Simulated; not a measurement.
Entries from a set of simulations; values are calculated unless marked as measured.

```
Ni wire along [100], 13 atoms a period: bands along the axis
1.0
    13.84000    0.00000    0.00000
     0.00000   13.84000    0.00000
     0.00000    0.00000    3.30500
Ni
13
Direct
  0.25395 0.50000 0.00000
  0.37402 0.37402 0.00000
  0.37402 0.62598 0.00000
  0.50000 0.25395 0.00000
  0.50000 0.50000 0.00000
  0.50000 0.74605 0.00000
  0.62598 0.37402 0.00000
  0.62598 0.62598 0.00000
  0.74605 0.50000 0.00000
  0.36974 0.50000 0.50000
  0.50000 0.36974 0.50000
  0.50000 0.63026 0.50000
  0.63026 0.50000 0.50000
# method: DFT PBE, plane waves, PAW; relaxation of a wire's period; PAW set soft_1 (and 1 further level or step)
# program: unnamed code
# settings of one run: cutoff 420 eV, 1×1×23 k-mesh, Fermi-Dirac occupations, smearing width 0.05 eV, collinear spin, PAW set soft 1, starting moments on Ni, summing to 10.4 μB
# cost: 2 runs, 14 min in all on 4 threads of Arm Neoverse V1, shared host (the runs of this entry)
# notes: The run is spin-polarised, with a total moment of 10.15 μB a cell (absolute 11.21). Values taken over the cell’s volume include its vacuum. No search over magnetic orders was made; another may lie lower.
# cell length, PBE: 3.305 Å
# absolute moment, PBE: 11.2 μB
# ballistic conductance by band crossings, a lower bound, PBE: 8.5 G₀
```

[Logs are printed without paths, hosts, clocks, repeated set-up lines and the standing remarks that a program may print on its own settings, such as how far it seeks lower states.]

[Hosts, paths, dates, database ids (printed as entryN), source tags and the programs' standing remarks are cut or masked in the printed files.]
